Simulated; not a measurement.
## Ba2MoO4 in the K2NiF4 structure: screened interactions by constrained RPA

How strongly does the rest of the crystal screen the Mo shell of Ba2MoO4 in the K2NiF4 structure?

Calculated with an electronic-structure code; PBE, spin-polarised; plane waves, collinear spin, no spin–orbit coupling.

This account leaves out most program logs.

## Step 1: The starting structure

The structure is tetragonal, space group I4/mmm (No. 139). Conventional cell: a = 4.065 Å, b = 4.065 Å, c = 13.525 Å, α = 90.00°, β = 90.00°, γ = 90.00°. Nearest to Ba lie 9 O at 2.70 to 2.88 Å. Mo has 6 O at 2.03 to 2.09 Å nearest. O has 2 Mo at 2.03 Å and 4 Ba at 2.84 Å nearest. Nearest to O lie 1 Mo at 2.09 Å and 5 Ba at 2.70 to 2.88 Å. K2NiF4 prototype, lattice guessed from radii. Farther neighbours and most contacts between anions are not listed.

This cell was built for the study (K2NiF4 prototype, lattice guessed from radii), not taken from an experiment; the compound need not form in this structure.

The cell was relaxed beforehand under PBE with U = 1.3 eV on Mo d, ortho-atomic projectors, from parallel moments.

## Step 2: The self-consistent run

Constrained RPA removes the screening that the model will treat itself, so the target bands must be set apart from the rest. This run gives the bands on the mesh of the screening.

input.yaml

```yaml
crystal:
  lattice:
    - [-2.032582194, 2.032582194, 6.76266107]
    - [2.032582194, -2.032582194, 6.76266107]
    - [2.032582194, 2.032582194, -6.76266107]
  atoms:
    - { symbol: Ba, position: [0.35368207, 0.35368207, 0.0] }
    - { symbol: Ba, position: [0.64631793, 0.64631793, 0.0] }
    - { symbol: Mo, position: [0.0, 0.0, 0.0], spin: 2.0 }
    - { symbol: O, position: [0.0, 0.5, 0.5] }
    - { symbol: O, position: [0.5, 0.0, 0.5] }
    - { symbol: O, position: [0.15430829, 0.15430829, 0.0] }
    - { symbol: O, position: [0.84569171, 0.84569171, 0.0] }
magnetization:
  spin_polarized: true
kpoints:
  mp_grid: { grid: [5, 5, 5] }
hamiltonian:
  xc: pbe
scf:
  occupations: { method: fermi_dirac, width: 0.1 }
  n_extra_bands: 16
output:
  eigenvalues: true
  hubbard:
    sites: [{ species: Mo, l: d }, { species: O, l: p }]
    band_weights: true
  write_density: true
  write_potential: true
  elf: true
  volumetric_format: npy
```

Command:

```
$ dft run input.yaml --threads 4 --pin off --max-ram 8192MiB --backend cpu --events-out ev --progress --plain --runs-dir out
```

Run time: 8.1 s. Hardware: 4 threads of Arm Neoverse V1, shared host; peak memory 0.57 GiB.

Spin moment in the sphere by atom:

| atom | spin moment in the sphere (μB) |
| --- | --- |
| Ba1 | 0.005 |
| Ba2 | 0.005 |
| Mo3 | 0.499 |
| O4 | 0.000 |
| O5 | 0.000 |
| O6 | 0.057 |
| O7 | 0.057 |

Groups of bands that stay apart from their neighbours at every point of the mesh, lie near the Fermi energy and have the count of the wanted orbitals are tried as targets.

Spin density in the ac plane of the conventional cell at fractional y = 0.000, with atoms of Ba and Mo and O within 0.2 Å of it.

Values in e/Å³, 24 rows by 14 columns, each cell a mean:
```
 0.16  0.23  0.16  0.05  0.01  0.00  0.00  0.01  0.00  0.00  0.02  0.09  0.21  0.21
 0.01  0.06  0.06  0.03  0.01  0.00  0.00  0.00  0.00  0.01  0.02  0.04  0.07  0.04
-0.01  0.00  0.00  0.00  0.00  0.00  0.00  0.00  0.00  0.00  0.00  0.00  0.00  0.00
 0.05  0.06  0.02  0.01  0.00  0.00  0.00  0.00  0.00  0.00  0.00  0.01  0.04  0.07
 0.00  0.01  0.01  0.00  0.00  0.00  0.00  0.00  0.00  0.00  0.00  0.01  0.01  0.01
 0.00  0.00  0.00  0.00  0.00  0.00  0.00  0.00  0.00  0.00  0.00  0.00  0.00  0.00
 0.00  0.00  0.00  0.00  0.00  0.00  0.00  0.00  0.00  0.00  0.00  0.00  0.00  0.00
 0.00  0.00  0.00  0.00  0.00  0.00  0.00  0.00  0.00  0.00  0.00  0.00  0.00  0.00
 0.00  0.00  0.00  0.00  0.00  0.00  0.00  0.00  0.00  0.00  0.00  0.00  0.00  0.00
 0.00  0.00  0.00  0.00  0.00  0.00  0.00  0.00  0.00  0.00  0.00  0.00  0.00  0.00
 0.00  0.00  0.00  0.00  0.00  0.00  0.00  0.00  0.00  0.00  0.00  0.00  0.00  0.00
 0.00  0.00  0.00  0.00  0.00  0.00  0.00  0.01  0.00  0.00  0.00  0.00  0.00  0.00
 0.00  0.00  0.00  0.00  0.00  0.00  0.01  0.01  0.00  0.00  0.00  0.00  0.00  0.00
 0.00  0.00  0.00  0.00  0.00  0.00  0.00  0.00  0.00  0.00  0.00  0.00  0.00  0.00
 0.00  0.00  0.00  0.00  0.00  0.00  0.00  0.00  0.00  0.00  0.00  0.00  0.00  0.00
 0.00  0.00  0.00  0.00  0.00  0.00  0.00  0.00  0.00  0.00  0.00  0.00  0.00  0.00
 0.00  0.00  0.00  0.00  0.00  0.00  0.00  0.00  0.00  0.00  0.00  0.00  0.00  0.00
 0.00  0.00  0.00  0.00  0.00  0.00  0.00  0.00  0.00  0.00  0.00  0.00  0.00  0.00
 0.00  0.00  0.00  0.00  0.00  0.00  0.00  0.00  0.00  0.00  0.00  0.00  0.00  0.00
 0.02  0.03  0.02  0.01  0.00  0.00  0.00  0.00  0.00  0.00  0.00  0.01  0.03  0.03
 0.03  0.04  0.02  0.00  0.00  0.00  0.00  0.00  0.00  0.00  0.00  0.01  0.03  0.05
 0.00  0.00  0.01  0.00  0.00  0.00  0.00  0.00  0.00  0.00  0.00  0.01  0.01  0.00
 0.04  0.12  0.11  0.05  0.01  0.00  0.00  0.00  0.00  0.01  0.02  0.07  0.13  0.09
 0.19  0.20  0.11  0.03  0.00 -0.01 -0.01  0.00 -0.01  0.00  0.01  0.05  0.16  0.21
```
Columns run along a (4.1 Å), rows up along c (13.5 Å), edges of the conventional cell, whose origin can differ from the input's. Atoms in or near the plane, at fractional coordinates: Ba at (0.00, 0.35), Ba at (0.00, 0.65), Mo at (0.00, 0.00), O at (0.50, 0.00), O at (0.50, 0.50), O at (0.00, 0.15), O at (0.00, 0.85).

Valence density in the ac plane of the conventional cell at fractional y = 0.000, with atoms of Ba and Mo and O within 0.2 Å of it. It is the smooth field of the valence electrons, not physical close to the nuclei.

Values in e/Å³, 24 rows by 14 columns, each cell a mean:
```
5.5 4.5 2.2 0.7 0.7 1.8 3.8 4.5 2.9 1.2 0.6 1.1 3.2 5.1
1.2 0.9 0.5 0.2 0.2 0.3 0.5 0.5 0.4 0.3 0.2 0.3 0.7 1.1
2.4 1.5 0.7 0.3 0.1 0.1 0.1 0.1 0.1 0.1 0.2 0.4 1.0 2.0
6.8 4.5 1.6 0.4 0.1 0.1 0.0 0.0 0.0 0.1 0.2 0.7 2.6 5.7
2.9 1.8 0.7 0.3 0.1 0.0 0.0 0.0 0.0 0.1 0.1 0.4 1.1 2.4
0.3 0.3 0.2 0.1 0.0 0.0 0.0 0.0 0.0 0.0 0.1 0.1 0.2 0.3
0.7 0.6 0.4 0.2 0.1 0.0 0.0 0.0 0.0 0.0 0.1 0.3 0.5 0.7
1.0 1.2 1.2 0.7 0.2 0.1 0.0 0.0 0.0 0.1 0.4 0.9 1.3 1.1
0.4 0.9 1.3 0.9 0.3 0.1 0.0 0.0 0.1 0.2 0.5 1.2 1.2 0.7
1.2 1.2 1.0 0.5 0.2 0.1 0.1 0.1 0.1 0.1 0.3 0.7 1.1 1.2
0.4 0.3 0.2 0.2 0.3 0.5 1.0 1.2 0.8 0.4 0.2 0.2 0.3 0.4
0.1 0.1 0.1 0.2 0.7 2.3 5.1 6.1 4.0 1.4 0.4 0.1 0.1 0.1
0.1 0.1 0.1 0.2 0.5 1.7 3.8 4.5 2.9 1.1 0.3 0.1 0.1 0.1
0.7 0.6 0.4 0.2 0.2 0.3 0.5 0.5 0.4 0.2 0.2 0.3 0.5 0.6
1.1 1.2 1.2 0.6 0.2 0.1 0.1 0.1 0.1 0.1 0.4 0.9 1.3 1.2
0.4 0.9 1.3 0.9 0.3 0.1 0.0 0.0 0.1 0.2 0.5 1.2 1.2 0.6
1.2 1.2 1.0 0.5 0.2 0.1 0.0 0.0 0.0 0.1 0.3 0.7 1.1 1.2
0.5 0.4 0.2 0.1 0.1 0.0 0.0 0.0 0.0 0.0 0.1 0.2 0.3 0.4
0.6 0.4 0.2 0.1 0.1 0.0 0.0 0.0 0.0 0.0 0.1 0.2 0.3 0.5
4.5 2.9 1.1 0.3 0.1 0.1 0.0 0.0 0.0 0.1 0.2 0.6 1.7 3.8
6.0 4.0 1.4 0.4 0.1 0.1 0.0 0.0 0.0 0.1 0.2 0.7 2.3 5.1
1.3 0.9 0.5 0.2 0.1 0.1 0.1 0.1 0.1 0.1 0.1 0.3 0.6 1.1
2.2 1.7 0.8 0.3 0.3 0.6 1.0 1.2 0.8 0.4 0.3 0.5 1.1 2.0
6.2 5.4 2.8 0.8 0.9 2.4 5.1 6.1 4.0 1.6 0.7 1.4 3.9 6.0
```
Columns run along a (4.1 Å), rows up along c (13.5 Å), edges of the conventional cell, whose origin can differ from the input's. Atoms in or near the plane, at fractional coordinates: Ba at (0.00, 0.35), Ba at (0.00, 0.65), Mo at (0.00, 0.00), O at (0.50, 0.00), O at (0.50, 0.50), O at (0.00, 0.15), O at (0.00, 0.85).

ELF in the ac plane of the conventional cell at fractional y = 0.000, with atoms of Ba and Mo and O within 0.2 Å of it. It is the smooth field of the valence electrons, not physical close to the nuclei.

Ten even steps from '0' (0.01) to '9' (0.86), each cell a mean:
```
67625887873377
44212466531134
77641000002577
58973000015897
88863000014788
33210000001233
77641000002567
47995100027986
03896100038971
78962112114898
65313678752246
00037976896200
11026887885101
87522466531368
57983100015986
03896100038971
78984100026997
54320000001345
55431000002345
78973000015898
68963000014897
66521112111356
54313678752245
57625876883477
```
Columns run along a (4.1 Å), rows up along c (13.5 Å), edges of the conventional cell, whose origin can differ from the input's. Atoms in or near the plane, at fractional coordinates: Ba at (0.00, 0.35), Ba at (0.00, 0.65), Mo at (0.00, 0.00), O at (0.50, 0.00), O at (0.50, 0.50), O at (0.00, 0.15), O at (0.00, 0.85).

## Step 3: Target: t2g, bands v1 to c2 (loose bound)

Three bands of the xy, yz and zx orbitals make a small model; the other d bands and the ligand bands still screen. The screening is solved for all empty bands at once, to a loose bound.

Edit input.yaml of step 2 so:

```diff
@@ -24,8 +24,6 @@
   eigenvalues: true
-  hubbard:
-    sites: [{ species: Mo, l: d }, { species: O, l: p }]
-    band_weights: true
-  write_density: true
-  write_potential: true
-  elf: true
-  volumetric_format: npy
+  crpa:
+    kmesh: [5, 5, 5]
+    target_bands: [v1, c2]
+    projections: [{ species: Mo, l: d, orbitals: [dxz, dyz, dxy] }]
+    accuracy: low
```

Elapsed: 28 min, on 4 threads; peak memory 1.4 GiB.

On average 65 % of these bands' weight lies on the d shell and 22 % on ligand p.

crpa.toml:

```text
format = "dft-crpa/5"
scheme = "band"
gauge = "projected_orbitals"
pair_densities = "all_electron"
channels = "collinear"
target_bands = [29, 31] # 1-based inclusive; [v1, c2]
n_wann = 3
kmesh = [5, 5, 5]
coulomb_singularity = "probe_charge" # how the value at q + G = 0 is made
n_bands = 62 # of the sum over states
n_bands_solved = 67 # n_bands and the guard bands above it
multiplets_cut = [] # where n_bands ends inside a multiplet, whose members the sum reads at an even weight
ecut_chi_ev = 136.0 # of the sum over states
n_g_chi_min = 385 # of the sum over states
n_g_chi_max = 414 # of the sum over states
occupation_method = "tetrahedron_uncorrected" # the fill of the pass's bands
window_electrons = 1.999999999999999
window_electrons_up = 1.545123985754878
window_electrons_down = 0.454876014245121
eps_inv_head = 0.20393244247730777 # over all bands where the run has bounds, under no bound itself
head_ev = 0.31427338208889494 # what the value at q + G = 0 adds to the screened u_ev, u_prime_ev and u_bar_ev
gauge_min_gram_eig = 0.5371647228118319
accuracy = "low"
bounded_pairs = "on_site"
relative_bound_asked = 0.05 # of a bounded pair's interaction with itself less a negative term about q + G = 0
relative_bound = 0.03755933989308302 # the widest that a transfer ended at; inf where a lower bound tells none
atom_cut_share = 0.015621738108108551 # the most of relative_bound that the cut of the atoms' weakest response takes off q + G = 0
n_iterations_per_q = [2, 2, 2, 2, 2, 2, 2, 2, 2, 2, 2, 2, 2, 2, 2, 2, 2, 2, 2, 2, 2, 2, 2, 2, 2, 2, 2, 2, 2, 2, 2, 2, 2, 2, 2, 2, 2, 2, 2, 2, 2, 2, 2, 2, 2, 2, 2, 2, 2, 2, 2, 2, 2, 2, 2, 2, 2, 2, 2, 2, 2, 2, 2, 2, 2, 2, 2, 2, 2, 2, 2, 2, 2, 2, 2, 2, 2, 2, 2, 2, 2, 2, 2, 2, 2, 2, 2, 2, 2, 2, 2, 2, 2, 2, 2, 2, 2, 2, 2, 2, 2, 2, 2, 2, 2, 2, 2, 2, 2, 2, 2, 2, 2, 2, 2, 2, 2, 2, 2, 2, 2, 2, 2, 2, 2] # Sternheimer iterations of each transfer, or of the one that it is turned from
solved_q = [0, 1, 2, 5, 6, 7, 10, 11, 14, 31, 34, 38, 42, 43, 46, 47, 63, 67] # counted from 0 in that order: the transfers that were solved themselves
n_responses = 3828 # of points of the mesh and spins, over the transfers in solved_q
omitted_band_gap_ev = 10.53679247967388 # the levels above the bands read over the highest of their spin channel that holds electrons, at the least
largest_band_residual_ev = 7.606323432195401e-6
dielectric_floor = 0.9423545273048952 # under the dielectric matrices' eigenvalues off q + G = 0

[[shells]]
site = 2 # counted from 0, as a deck's `site` is
l = "d"
label = "4D" # of the pseudo-atomic shell
wannier_functions = [1, 2, 3] # counted from 1, as the tensor files' indices are
mr = [2, 3, 5] # each function's real harmonic by wannier90's number, 1 to 2l+1, in the order of wannier_functions

[shells.screened]
u_ev = 2.5685164173684516
u_prime_ev = 2.02263640982484
j_ev = 0.25439811427980674

[shells.screened.uu]
u_ev = 2.5792560090255585
u_prime_ev = 2.031216817864619
j_ev = 0.253264012381427

[shells.screened.ud]
u_ev = 2.5678044967005214
u_prime_ev = 2.0224605196137784
j_ev = 0.2542950016688598

[shells.screened.dd]
u_ev = 2.5592006670472056
u_prime_ev = 2.014407782207185
j_ev = 0.25573844140008023

[shells.screened_half_width]
u_ev = 0.03742788106297909
u_prime_ev = 0.03734209301519739
j_ev = 0.005371369652000452

[shells.screened_half_width.uu]
u_ev = 0.04849131837770119
u_prime_ev = 0.0484130854863666
j_ev = 0.006153392202696559

[shells.screened_half_width.ud]
u_ev = 0.048502592352002494
u_prime_ev = 0.04843487419192375
j_ev = 0.006176468021328447

[shells.screened_half_width.dd]
u_ev = 0.04851481536827388
u_prime_ev = 0.048456198728568746
j_ev = 0.006199656802475227

[shells.bare]
v_ev = 10.780472361817573
v_prime_ev = 9.939943652788891
j_ev = 0.36277688283228704

[shells.bare.uu]
v_ev = 10.812871275656734
v_prime_ev = 9.960732245044918
j_ev = 0.36039965506313526

[shells.bare.ud]
v_ev = 10.778640600610577
v_prime_ev = 9.939314859146327
j_ev = 0.36265571099900357

[shells.bare.dd]
v_ev = 10.751736970392402
v_prime_ev = 9.92041264781799
j_ev = 0.36539645426800577
```

| shell | U (eV) | U′ (eV) | J (eV) | bare U (eV) | bare J (eV) |
| --- | --- | --- | --- | --- | --- |
| Mo3 d | 2.57 | 2.02 | 0.25 | 10.78 | 0.36 |

## Step 4: Target: t2g, bands v1 to c2 (sum over bands, screening cutoff 68 eV, 60 empty bands)

Three bands of the xy, yz and zx orbitals make a small model; the other d bands and the ligand bands still screen. The screening is summed over a limited number of empty bands, which is cheaper and leaves a tail out.

Edit input.yaml of step 3 so:

```diff
@@ -28,2 +28,4 @@
     projections: [{ species: Mo, l: d, orbitals: [dxz, dyz, dxy] }]
-    accuracy: low
+    accuracy: sum_over_states
+    n_empty_bands: 60
+    ecut_chi: 68
```

Run time: 2.7 min. Hardware: 4 threads; peak memory 1.4 GiB; 9.5 min of CPU time.

On average 65 % of these bands' weight lies on the d shell and 22 % on ligand p.

crpa.toml:

```text
format = "dft-crpa/5"
scheme = "band"
gauge = "projected_orbitals"
pair_densities = "all_electron"
channels = "collinear"
target_bands = [29, 31] # 1-based inclusive; [v1, c2]
n_wann = 3
kmesh = [5, 5, 5]
coulomb_singularity = "probe_charge" # how the value at q + G = 0 is made
n_bands = 89 # of the sum over states
n_bands_solved = 94 # n_bands and the guard bands above it
multiplets_cut = [{ spin = "down", ik = 0, bands_in_whole_multiplets = 88, multiplet_ends_at = 90 }] # where n_bands ends inside a multiplet, whose members the sum reads at an even weight
ecut_chi_ev = 68.0 # of the sum over states
n_g_chi_min = 137 # of the sum over states
n_g_chi_max = 147 # of the sum over states
occupation_method = "tetrahedron_uncorrected" # the fill of the pass's bands
window_electrons = 1.999999999999997
window_electrons_up = 1.545123985754874
window_electrons_down = 0.4548760142451229
eps_inv_head = 0.20295153529519902 # over all bands where the run has bounds, under no bound itself
head_ev = 0.31267527708093557 # what the value at q + G = 0 adds to the screened u_ev, u_prime_ev and u_bar_ev
gauge_min_gram_eig = 0.537164722784904
accuracy = "sum_over_states" # no bound

[[shells]]
site = 2 # counted from 0, as a deck's `site` is
l = "d"
label = "4D" # of the pseudo-atomic shell
wannier_functions = [1, 2, 3] # counted from 1, as the tensor files' indices are
mr = [2, 3, 5] # each function's real harmonic by wannier90's number, 1 to 2l+1, in the order of wannier_functions

[shells.screened]
u_ev = 2.6808791619934476
u_prime_ev = 2.054790640975076
j_ev = 0.28258902972610184

[shells.screened.uu]
u_ev = 2.691968118917655
u_prime_ev = 2.063976190921949
j_ev = 0.28127580922379136

[shells.screened.ud]
u_ev = 2.6801918950809935
u_prime_ev = 2.0546096967110805
j_ev = 0.28249303819009564

[shells.screened.dd]
u_ev = 2.6711647388941486
u_prime_ev = 2.0459669795561926
j_ev = 0.28409423330042466

[shells.bare]
v_ev = 10.780472362616875
v_prime_ev = 9.939943653310872
j_ev = 0.36277688275114195

[shells.bare.uu]
v_ev = 10.812871276746721
v_prime_ev = 9.960732246154997
j_ev = 0.36039965518547373

[shells.bare.ud]
v_ev = 10.778640601412093
v_prime_ev = 9.93931485967021
j_ev = 0.3626557109190028

[shells.bare.dd]
v_ev = 10.751736970896593
v_prime_ev = 9.920412647748078
j_ev = 0.3653964539810886
```

| shell | U (eV) | U′ (eV) | J (eV) | bare U (eV) | bare J (eV) |
| --- | --- | --- | --- | --- | --- |
| Mo3 d | 2.68 | 2.05 | 0.28 | 10.78 | 0.36 |

## Step 5: Target: tried as t2g, bands v1 to c2 (tighter bound)

This window is tried by its count of bands; whether the orbitals span it shows in the run. The bound on the screening is tightened.

Edit input.yaml of step 4 so:

```diff
@@ -28,4 +28,2 @@
     projections: [{ species: Mo, l: d, orbitals: [dxz, dyz, dxy] }]
-    accuracy: sum_over_states
-    n_empty_bands: 60
-    ecut_chi: 68
+    accuracy: medium
```

The job ended after 18 min (4 threads; peak memory 1.5 GiB).

The run was stopped unfinished when the time set aside for it ran out, so what it printed is not taken as a result.

## Step 6: Side by side

| target | settings | U(Mo) (eV) | J (eV) | U over bare U | CPU time |
| --- | --- | --- | --- | --- | --- |
| t2g | loose bound | 2.57 | 0.25 | 0.24 | 1.7 h |
| t2g | sum over bands, screening cutoff 68 eV, 60 empty bands | 2.68 | 0.28 | 0.25 | 9.5 min |

## Step 7: What came out

```
U(Mo), t2g : 2.57 eV
J(Mo), t2g : 0.254 eV
```

**Reading.** For Mo in Ba2MoO4 in the K2NiF4 structure the t2g model has U = 2.57 eV and J = 0.25 eV. In the t2g model screening cuts U from 10.8 to 2.57 eV, while J keeps 70 % of its bare value, since exchange moves no net charge and is hard to screen. The plain sum over bands gives 2.68 eV, +4 % from the bounded value, at 0.091 times its CPU time. The values are static and belong to projected orbitals on a coarse mesh, with which they are not converged; they are not the U of linear response. The cell was built from a prototype and relaxed; a distortion that needs a larger cell, or another structure that the compound may prefer, is not captured.

[Logs and program files are shortened in this print: banners, set-up blocks, solver, clock and traceback lines can be left out without a mark of their own.]

[Logs are printed without paths, hosts, clocks, repeated set-up lines and the standing remarks that a program may print on its own settings, such as how far it seeks lower states.]

[Hosts, paths, dates, database ids (printed as entryN), source tags and the programs' standing remarks are cut or masked in the printed files.]

[Where a cell is said to come from a database of computed structures, the database is the Materials Project.]
